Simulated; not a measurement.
## What other settings do to the phonons of MgI2 monolayer (1T)

Aim: a phonon run on MgI2 monolayer (1T) at the usual settings, then tests of other inputs against it.

Main program and level: unnamed code; DFT PBE, scalar-relativistic, plane waves, PAW; PAW set soft_1.

### Step 1. Set-up

The cell holds 3 atoms: 1 Mg and 2 I. Its edges and angles: a = 4.206 Å, b = 4.206 Å, c = 30.400 Å, α = 90.0°, β = 90.0°, γ = 120.0°. It derives from MgI2. Vacuum lies along c.

### Step 2. Modes at Γ

The cell comes from relaxations at this level that are not shown. The zone centre comes first: it holds the modes that light can see, as far as symmetry allows. The response to a homogeneous field gives the Born charges and the dielectric tensor, and its change with displacement the Raman tensors.

Input file input.yaml:

```yaml
crystal:
  lattice:
    - [4.2063595851, 0.0, 0.0]
    - [-2.1031797926, 3.6428142582, 0.0]
    - [0.0, 0.0, 30.4]
  atoms:
    - { symbol: Mg, position: [0.0, 0.0, 0.3289473684] }
    - { symbol: I, position: [0.3333333333, 0.6666666667, 0.3839872941] }
    - { symbol: I, position: [0.6666666667, 0.3333333333, 0.2739074427] }
  periodic: [true, true, false]
kpoints:
  mp_grid: { grid: [6, 6, 1] }
hamiltonian:
  xc: pbe
  pseudopotentials: { kind: paw, paw: { folder: soft_1 } }
scf:
  occupations: { method: fixed }
output:
  eigenvalues: true
phonons:
  method: dfpt
  dielectric: true
  raman: true
```

The run is started by

```bash
$ dft run input.yaml --threads 4 --pin off --max-ram 16384MiB --backend cpu --events-out ev --progress --plain --runs-dir out
```

Numbers of over 12 decimals in the logs are rounded to 6 here.

The log of the run:

```text
Warning: phonons.dielectric: true without phonons.rigid_motions: the static dielectric tensor ε⁰ will be withheld (ε∞, Z* and the rows of modes are given); for a crystal or a slab, whose only rigid motions are the translations, set phonons.rigid_motions: translations
Warning: crystal.symmetry: narrowed to the stabiliser of the run's FFT grids — unitary ops 12 → 6. A phonons.method: dfpt run fills in the rows of the dynamical matrix that it does not solve by its symmetry operations, which is exact only for operations that map its FFT grids onto themselves: filled in by any other, the frequencies could depend on the order in which like atoms are typed, or, by more than the grids' own error, on where the crystal sits among the grids' points. Excluded: 6 operations. The run can therefore solve more perturbations, solve them on more k-points, or both, and cost more. [rest of the remark cut]
Engine: dft, aarch64-unknown-linux-gnu
Pseudopotentials: kind: paw
Pseudopotential: Mg, paw, valence charge 10, recommended cutoff 420 eV (normal), soft_1/Mg.paw
Pseudopotential: I, paw, valence charge 17, recommended cutoff 420 eV (normal), soft_1/I.paw
Functional definition: PBE
  parameter kappa = 0.804
  parameter beta = 0.066725
  exchange = pbe_x(kappa = kappa, mu = beta*pi^2/3)
  correlation = pbe_c(beta = beta)
Crystal: 3 atoms, lattice volume = 465.819 Å³
Basis set: ecut = 420 eV, 8975 PW (Γ), exchange–correlation on 60×60×432 points (8 copies of the dense FFT grid, shifted against one another)
Bands: 27, of which v1, the nominal top of the filled ones, is band 22 counted from 1 (21 counted from 0)
Symmetry: 12 space group operations
k-points: 13 of 36 (irreducible under 2 space group operations, time reversal used)
Non-local potential: Mg, projectors of the file, l = 0: 3, l = 1: 2, l = 2: 1
Non-local potential: I, projectors of the file, l = 0: 2, l = 1: 2, l = 2: 2, l = 3: 1
PAW form: soft (Blöchl's): semilocal exchange-correlation on the pseudo side does not see the compensation charge
PAW one-centre angular grid: Mg, 110 points (default); XC on 64 Gauss nodes
PAW one-centre angular grid: I, 590 points (default); XC on 64 Gauss nodes
Initial density: superposition of atomic densities (neutral atoms: chi_scale 0, normalization atom)
Initial wavefunctions: pseudopotential atomic-orbital guess
Functional: x = pbe(κ = 0.804, μ = 0.219515), c = pbe(β = 0.066725)
iter 1 solved again at ethr=1.39e-3 eV; its pass at ethr=3.10e-3 eV (dr2=6.14e-1 eV) is discarded
SCF iter   1: F=—  HF=-16953.175263 eV  |F-HF|=—  |Δ(HF+E_count)|=         —  Δρ=7.91e-3  dr2=6.04e-1  ethr=1.39e-3  ⟨swp⟩=2.2  Hψ=2392  notcnv=0  defer=36
preconditioner: auto → Resta (q_TF=auto, 1.841 Å⁻¹)  ε∞=1.4  [insulator: Δε(μ)=4.020 eV  Ē_g=10.370 eV  n_scr=58 (ndim 8)  ℏωp=6.9 eV  f_vac=0.757  ε∞_Penn≈1.4  vacuum switching on, ρ_ref=7.8e-3 e/Å³]
SCF iter   2: F=—  HF=-16953.029960 eV  |F-HF|=—  |Δ(HF+E_count)|=   1.45e-1  Δρ=3.73e-3  dr2=8.09e-2  ethr=1.37e-3  ⟨swp⟩=4.1  Hψ=616  notcnv=0  defer=36
SCF iter   3: F=—  HF=-16953.026885 eV  |F-HF|=—  |Δ(HF+E_count)|=   3.08e-3  Δρ=1.54e-3  dr2=2.21e-2  ethr=1.84e-4  ⟨swp⟩=5.3  Hψ=792  notcnv=0  defer=39
SCF iter   4: F=—  HF=-16953.024337 eV  |F-HF|=—  |Δ(HF+E_count)|=   2.55e-3  Δρ=5.37e-4  dr2=1.32e-3  ethr=5.01e-5  ⟨swp⟩=5.7  Hψ=708  notcnv=0  defer=38
SCF iter   5: F=—  HF=-16953.024578 eV  |F-HF|=—  |Δ(HF+E_count)|=   2.41e-4  Δρ=1.12e-4  dr2=3.28e-5  ethr=3.00e-6  ⟨swp⟩=3.7  Hψ=547  notcnv=0  defer=38
SCF iter   6: F=—  HF=-16953.024600 eV  |F-HF|=—  |Δ(HF+E_count)|=   2.25e-5  Δρ=2.04e-5  dr2=3.47e-6  ethr=7.44e-8  ⟨swp⟩=3.1  Hψ=540  notcnv=0  defer=38
SCF iter   7: F=—  HF=-16953.024531 eV  |F-HF|=—  |Δ(HF+E_count)|=   6.99e-5  Δρ=2.97e-6  dr2=3.73e-8  ethr=7.89e-9  ⟨swp⟩=3.8  Hψ=708  notcnv=0  defer=37
SCF iter   8: F=—  HF=-16953.024531 eV  |F-HF|=—  |Δ(HF+E_count)|=   4.42e-8  Δρ=3.44e-7  dr2=8.31e-10  ethr=8.47e-11  ⟨swp⟩=3.4  Hψ=637  notcnv=0  defer=37
SCF iter   9: F=-16953.024531 eV  HF=-16953.024531 eV  |F-HF|=2.91e-11  |Δ(HF+E_count)|=   1.22e-9  Δρ=3.36e-8  dr2=4.42e-12  ethr=1.00e-12  ⟨swp⟩=34.3  Hψ=4090  notcnv=0
SCF 1 converged in 9 iterations: F = -16953.024531 eV  dr2 = 4.42e-12
  greatest PAW one-centre occupation: 1.000 electrons in one spin orbital (limit 2), on the Mg atom at site 0 (counted from 0), in its partial waves of l = 0
DFPT response loops at Γ: preconditioner auto → none (the input reference at scf.mixing.eps_inf says where Resta's filter doesn't serve); β = 0.50; Broyden in place of MSR1
── the response to a field inside a basis, on 14×14×2 k-points: an SCF that follows is theirs, and a resumed run solves both again ──
Bands: 23, of which v1, the nominal top of the filled ones, is band 22 counted from 1 (21 counted from 0)
k-points: 105 of 392 (irreducible under 2 space group operations, time reversal used)
Initial density: handed on by an earlier stage of this run
Initial wavefunctions: pseudopotential atomic-orbital guess (no wavefunctions were taken with the density)
Eigensolver: Dense (105 Hₖ)
SCF iter   1: F=—  HF=-16953.005274 eV  |F-HF|=—  |Δ(HF+E_count)|=         —  Δρ=5.17e-5  dr2=5.24e-6  ethr=1.00e-1
preconditioner: auto → Resta (q_TF=auto, 1.841 Å⁻¹)  ε∞=1.7  [insulator: Δε(μ)=3.679 eV  Ē_g=8.179 eV  n_scr=58 (ndim 8)  ℏωp=6.9 eV  f_vac=0.760  ε∞_Penn≈1.7  vacuum switching on, ρ_ref=4.9e-3 e/Å³]
SCF iter   2: F=—  HF=-16953.005282 eV  |F-HF|=—  |Δ(HF+E_count)|=   8.37e-6  Δρ=2.62e-5  dr2=1.20e-6  ethr=1.19e-8
SCF iter   3: F=—  HF=-16953.005285 eV  |F-HF|=—  |Δ(HF+E_count)|=   3.21e-6  Δρ=5.61e-6  dr2=3.27e-7  ethr=2.73e-9
SCF iter   4: F=—  HF=-16953.005285 eV  |F-HF|=—  |Δ(HF+E_count)|=   2.65e-8  Δρ=1.26e-6  dr2=4.94e-9  ethr=7.43e-10
SCF iter   5: F=—  HF=-16953.005286 eV  |F-HF|=—  |Δ(HF+E_count)|=   1.37e-8  Δρ=1.57e-7  dr2=1.68e-10  ethr=1.12e-11
SCF iter   6: F=-16953.005286 eV  HF=-16953.005286 eV  |F-HF|=3.27e-11  |Δ(HF+E_count)|=  8.73e-11  Δρ=4.75e-8  dr2=6.74e-12  ethr=1.00e-12
SCF 1 converged in 6 iterations: F = -16953.005286 eV  dr2 = 6.74e-12
DFPT response loops at Γ: mixed as the last ones told, above
DFPT response loops at Γ: mixed as the last ones told, above
SCF converged after 9 iterations
Free energy (F): -16953.024531 eV
Harris-Foulkes:  -16953.024531 eV  (|F-HF|=2.91e-11)
Internal energy: -16953.024531 eV  (E = F + TS)
E sigma→0 (E₀):  -16953.024531 eV
Fermi energy:    -6.470459 eV
--- Per-component energies (eV) ---
  E_band       = -1617.274186
  E_kinetic    = 388.383347
  E_local      = -72432.347049  (includes V_loc(G=0)·N_el)
  E_nonlocal   = 426.672427
  E_hartree    = 35480.408840
  E_xc         = -242.153675
  E_vxc        = -256.038118  (∫ρ·V_xc dr)
  E_paw        = -9870.546319  (= ΣΔE_a)
  E_vpaw       = -704.757514  (= ΣTr[D̂ρ^β])
  E_aug_tail   = -0.005102  (compensation charges beyond the density's cutoff)
  E_ewald      = 29296.563001
  E_smearing   = -0.000000  (= −TS)
  E_closure    = 0.000000  (closes the sum)
  Σ components = -16953.024531   (vs F -16953.024531, Δ=0.00e0)
--- Band table (eV; the first three rows and the last of 13) ---
  k-point 0: bands = [... 18 lower, -6.7389, -6.7389, -6.4705, -6.4705, -2.4810, -1.5637 (-1.5637°), -0.3939 (-0.3994°), -0.3358, ... 1 higher]
  k-point 1: bands = [... 18 lower, -7.1918, -7.0170, -6.9119, -6.5428, -1.8488, -0.9821 (-0.9822°), -0.3129 (-0.3136°), -0.2861, ... 1 higher]
  k-point 2: bands = [... 18 lower, -7.8503, -7.4194, -6.9598, -6.7633, -2.3948, -0.9374, -0.3761 (-0.3761°), 0.5103, ... 1 higher]
  k-point 12: bands = [... 18 lower, -8.1770, -7.7647, -7.2572, -6.9491, -2.1796, -0.3379, 0.0331, 0.2676, ... 1 higher]
  ° read free of the cell's end (the report's vacuum.weakly_bound_levels)
--- Phonons (Γ-DFPT): 6 representative perturbations + reference, on 13 of 36 k-points (Σ response iterations 27) ---
  ASR residual: 1.198e-5 → 0.000e0 eV/Å²; symmetrization residual: 9.625e-6 eV/Å²
  The last average, over the group as it would stand without the narrowing to the FFT grids, took up to 7.156e-6 eV/Å² of the zone centre's force constants
  ASR residual per site (eV/Å²): 1.20e-5 6.50e-6 9.09e-6
  Γ frequencies (cm⁻¹): 0.00 0.00 0.00 58.49 58.49 100.75 160.56 160.56 277.49
  ε∞ (high-frequency dielectric tensor):
        1.761940    -0.000000     0.000000
       -0.000000     1.761940    -0.000000
        0.000000    -0.000000     1.170534
  α∞ (the layer's polarisability for a field applied outside it; Å, Gaussian; ε∞ is over the cell's 30.400 Å):
        1.843250    -0.000000     0.000000
       -0.000000     1.843250    -0.000000
        0.000000    -0.000000     0.412549
  ε⁰ (static dielectric tensor): not given — the deck does not say what the cell's rigid motions are, and on a molecule in a box or a wire the rigid rotations would enter the sum over the modes at Γ. For a crystal or a slab, whose only rigid motions are the translations, set phonons.rigid_motions: translations.
  Born effective charges Z* (e; rows j = field, columns β = displacement):
    site 0:
         2.52932   -0.00000    0.00000
        -0.00000    2.52932   -0.00000
         0.00000   -0.00000    0.41233
    site 1:
        -1.26466    0.00000   -0.00000
         0.00000   -1.26466    0.00000
        -0.00000    0.00000   -0.20617
    site 2:
        -1.26466    0.00000   -0.00000
         0.00000   -1.26466    0.00000
        -0.00000    0.00000   -0.20617
  Z* charge neutrality: 2.123e-3 e pre-enforcement
  solved inside a basis spanned on kpoints, on 14×14×2 k-points: ε∞ is read to err by 4.7e-3, Z* by 1.9e-2 e (field_mesh: kpoints solves on kpoints); Z* is corrected for what the basis lacks
  Raman tensors (in the event stream and the table raman_tensors.tsv): an entry may err by 1.3e-1 Å², one of the second-order susceptibility by 6.2e-21 pm/V (basis, points and sum rule); their sum over the sites missed zero by 2.220e-16 Å² ahead of its enforcement
  optical modes at Γ without the LO–TO term, one row a degenerate level:
      ω (cm⁻¹)  modes    IR ((D/Å)²/amu)  static Raman (Å⁴/amu)  depolarisation
         58.49      2             0.0000                 0.1920           0.750
        100.75      1             0.0000                 8.6784           0.065
        160.56      2            13.3082                 0.0000               —
        277.49      1             0.1768                 0.0000               —
```

It took 16 min on 4 threads of Arm Neoverse V1, shared host; peak memory 4.1 GiB; 61 min of CPU time.

The column dr2 measures how far the density is from self-consistency, as an energy; F and HF (Harris–Foulkes) agree once it is small.

Numbers from this step:

```yaml
gap_on_the_k_mesh: 3.657 eV
sum_rule_residual_before_enforcement: 1.20e-5 eV/Å²
miss_of_the_charge_sum_rule: 0.002123 e
estimated_error_of_the_dielectric_tensor: 0.004691
estimated_error_of_the_born_charges: 0.01891 e
point_group: -3m
area_per_atom: 5.108 Å²
highest_optical_mode_at_the_zone_centre_no_lo_to_term: 277.5 cm⁻¹
lowest_optical_zone_centre_mode: 58.49 cm⁻¹
largest_born_charge_third_of_the_trace: 1.824 e
```

Without the LO-TO term. Patterns of degenerate modes are one choice out of their space. The modes at Γ (shares of kinetic energy by element, %):

```
mode  frequency (cm⁻¹)  symmetry  Mg %  I %
   1               0.0  acoustic     9   91
   2               0.0  acoustic     9   91
   3               0.0  acoustic     9   91
   4              58.5        Eg     0  100
   5              58.5        Eg     0  100
   6             100.8       A1g     0  100
   7             160.6        Eu    91    9
   8             160.6        Eu    91    9
   9             277.5       A2u    91    9
```

Displacements in mode 4 (58.5 cm⁻¹), the largest set to 1:
```
Mg1  0.00  0.00  0.00
I2   1.00 -0.68  0.00
I3  -1.00  0.68  0.00
```

Displacements in mode 9 (277.5 cm⁻¹), the largest set to 1:
```
Mg1  0.00  0.00  1.00
I2   0.00  0.00 -0.10
I3   0.00  0.00 -0.10
```

Before it was imposed, the acoustic sum rule was missed by 1.2e-5 eV/Å² and the charge sum rule by 0.0021 e. Small misses are needed for a sound result but don't prove that mesh and cutoff are converged. The lowest optical mode is real, 58.5 cm⁻¹.

### Step 3. The dispersion

Stability and thermal properties need the whole zone. Linear response on a 3×3×1 q mesh gives force constants as far as a supercell of that size would, and the tensors from the zone-centre run are typed in so that the long-range dipole term is interpolated apart.

input.yaml, the sections that differ from step 2:

```yaml
phonons:
  method: dfpt
  qmesh: [3, 3, 1]
  temperatures: { t_max: 1000, t_step: 50 }
  qpath:
    path:
      - [0.0, 0.0, 0.0]
      - [0.5, 0.0, 0.0]
      - [0.33333333, 0.33333333, 0.0]
      - [0.0, 0.0, 0.0]
    npoints: 10
  isolated: true
  non_analytic_term:
    high_frequency_dielectric_tensor: [[1.7619, 0.0, 0.0], [0.0, 1.7619, 0.0], [0.0, 0.0, 1.1705]]
    born_effective_charges:
      - { species: Mg, tensor: [[2.5293, 0.0, 0.0], [0.0, 2.5293, 0.0], [0.0, 0.0, 0.4123]] }
      - { species: I, tensor: [[-1.2647, 0.0, 0.0], [0.0, -1.2647, 0.0], [0.0, 0.0, -0.2062]] }
      - { species: I, tensor: [[-1.2647, 0.0, 0.0], [0.0, -1.2647, 0.0], [0.0, 0.0, -0.2062]] }
    source: "zone-centre run at this cell"
# crystal, kpoints, hamiltonian, scf, output: as in step 2
```

The log of the run:

```text
Warning: phonons: the dynamical matrix that this run interpolates holds no multipole term above the dipole-dipole one, and a site of this crystal is no centre of inversion, so its interpolated transverse optical and acoustic branches and sound speeds can stay off near Gamma, and the density of states and the thermodynamics with them. What a run solves at a wave vector of phonons.qpoints, Gamma apart, where the deck admits one, is free of this, and under fd what a larger phonons.supercell samples
[...]
Crystal: 3 atoms, lattice volume = 465.819 Å³
Basis set: ecut = 420 eV, 8975 PW (Γ), exchange–correlation on 60×60×432 points (8 copies of the dense FFT grid, shifted against one another)
Bands: 27, of which v1, the nominal top of the filled ones, is band 22 counted from 1 (21 counted from 0)
Symmetry: 12 space group operations
k-points: 7 of 36 (irreducible under 6 space group operations, time reversal used)
[...]
SCF iter  10: F=-16953.024531 eV  HF=-16953.024531 eV  |F-HF|=7.28e-12  |Δ(HF+E_count)|=  1.24e-10  Δρ=1.69e-8  dr2=9.48e-13  ethr=1.00e-12  ⟨swp⟩=34.7  Hψ=1997  notcnv=0
SCF 1 converged in 10 iterations: F = -16953.024531 eV  dr2 = 9.48e-13
[...]
NSCF: frozen V_eff on 7 k-points
[...]
DFPT response loops at q = (0, 0, 0) (fractional): preconditioner auto → none (the input reference at scf.mixing.eps_inf says where Resta's filter doesn't serve); β = 0.50; Broyden in place of MSR1
[...]
SCF converged after 10 iterations
Free energy (F): -16953.024531 eV
[...]
Internal energy: -16953.024531 eV  (E = F + TS)
E sigma→0 (E₀):  -16953.024531 eV
Fermi energy:    -6.470460 eV
[...]
--- Band table (eV; the first three rows and the last of 7) ---
  k-point 0: bands = [... 18 lower, -6.7389, -6.7389, -6.4705, -6.4705, -2.4810, -1.5637 (-1.5637°), -0.3939 (-0.3994°), -0.3358, ... 1 higher]
  k-point 1: bands = [... 18 lower, -7.1918, -7.0170, -6.9119, -6.5428, -1.8488, -0.9821 (-0.9822°), -0.3129 (-0.3136°), -0.2861, ... 1 higher]
  k-point 2: bands = [... 18 lower, -7.8503, -7.4194, -6.9598, -6.7633, -2.3948, -0.9374, -0.3761 (-0.3761°), 0.5103, ... 1 higher]
  k-point 6: bands = [... 18 lower, -8.7687, -8.2644, -7.1454, -7.1454, -2.0213, 0.0596, 0.0596, 1.4726, ... 1 higher]
  ° read free of the cell's end (the report's vacuum.weakly_bound_levels)
--- Phonons (Γ-DFPT): 6 representative perturbations + reference (Σ response iterations 25) ---
  ASR residual: 6.632e-5 → 0.000e0 eV/Å²; symmetrization residual: 2.910e-5 eV/Å²
[...]
ASR residual per site (eV/Å²): 6.63e-5 1.65e-5 2.26e-5
  Γ frequencies (cm⁻¹): 0.00 0.00 0.00 58.49 58.49 100.75 160.56 160.56 277.49
--- Phonons (arbitrary-q DFPT): 3 irreducible q on the 3×3×1 mesh ---
  q = [0.0000, 0.0000, 0.0000] (star 1, of the zone-centre solve; hermiticity 9.27e-6, symmetrization 1.13e-10, taken by the last average 2.17e-6): -0.00 -0.00 0.00 58.49 58.49 100.75 160.56 160.56 277.49
  q = [0.0000, 0.3333, 0.0000] (star 6, 9 solved perturbations on 21 of 36 k-point pairs; hermiticity 4.00e-6, symmetrization 4.26e-10, taken by the last average 2.95e-6): 38.66 46.69 62.68 70.36 89.79 97.14 159.73 174.50 243.62
  q = [0.3333, 0.3333, 0.0000] (star 2, 6 solved perturbations in 93 linear systems a pass and spin channel, the states on 21 of 36 k-point pairs; hermiticity 6.13e-6, symmetrization 4.26e-7, taken by the last average 4.09e-6): 61.20 66.30 66.30 85.76 85.76 93.81 153.74 198.74 198.74
  sum rule: each row above includes the acoustic sum rule's correction from the zone centre's row sums; it moved no ω² by more than (0.86 cm⁻¹)²
  mesh force constants: q→R imaginary residual 0.00e0; ASR residual 6.632e-5 → 0.000e0 eV/Å²; symmetrization residual 1.776e-15 eV/Å²
  interpolated dispersion: 31 rows × 9 modes
  density of states and harmonic sums: on the 18×18×1 q-mesh, interpolated from the force constants of a 3×3×1 supercell (with the dipole–dipole term of supplied tensors)
  largest difference from the sums on the solved wave vectors: F 9.00e-2 eV, S 1.13e-4 and C_V 2.31e-5 eV/K
  zero-point energy: 0.060796 eV/cell   skipped modes (ω ≤ 0): 6, of them read as no rigid motion or as one in doubt: 3 (5.556e-2 modes/cell left out, lowest -6.35 cm⁻¹)   left out of the sums: 7.20e-3 of the cell's modes: C_V's classical limit lies that fraction below 3 k_B per atom; for a crystal, a wire or a layer, F and S can be off by more, and a phonons.interpolated_qmesh denser along its periods is the remedy for the sampling
```

Run time: 2.5 min. Hardware: 4 threads; peak memory 1.5 GiB; 9.4 min of CPU time.

This step gave:

| Quantity | Value |
| --- | --- |
| sum-rule residual before enforcement | 6.63e-5 eV/Å² |
| lowest frequency on the path | -6.119 cm⁻¹ |
| highest frequency on the path or at a solved wavevector | 277.5 cm⁻¹ |
| lowest mode on the q mesh (acoustic modes at Γ apart) | 38.66 cm⁻¹ |

Frequencies (cm⁻¹) solved at each irreducible wavevector; negative means imaginary. Frequencies by wavevector, by row:

```
q in reciprocal lattice units  star  mode 1  mode 2  mode 3  mode 4  mode 5  mode 6  mode 7  mode 8  mode 9
                        0 0 0     1       0       0       0    58.5    58.5   100.8   160.6   160.6   277.5
                   0 0.3333 0     6    38.7    46.7    62.7    70.4    89.8    97.1   159.7   174.5   243.6
              0.3333 0.3333 0     2    61.2    66.3    66.3    85.8    85.8    93.8   153.7   198.7   198.7
```

Symmetry leaves 3 wavevectors to solve. The lowest mode among them, the acoustic zeros apart, lies at q = (0, 0.333, 0) and is real, 38.7 cm⁻¹. Between them the interpolated path dips to 6i cm⁻¹.

[end of part 1 of 2]

[Logs are printed without paths, hosts, clocks, repeated set-up lines and the standing remarks that a program may print on its own settings, such as how far it seeks lower states.]

[Hosts, paths, dates, database ids (printed as entryN), source tags and the programs' standing remarks are cut or masked in the printed files.]
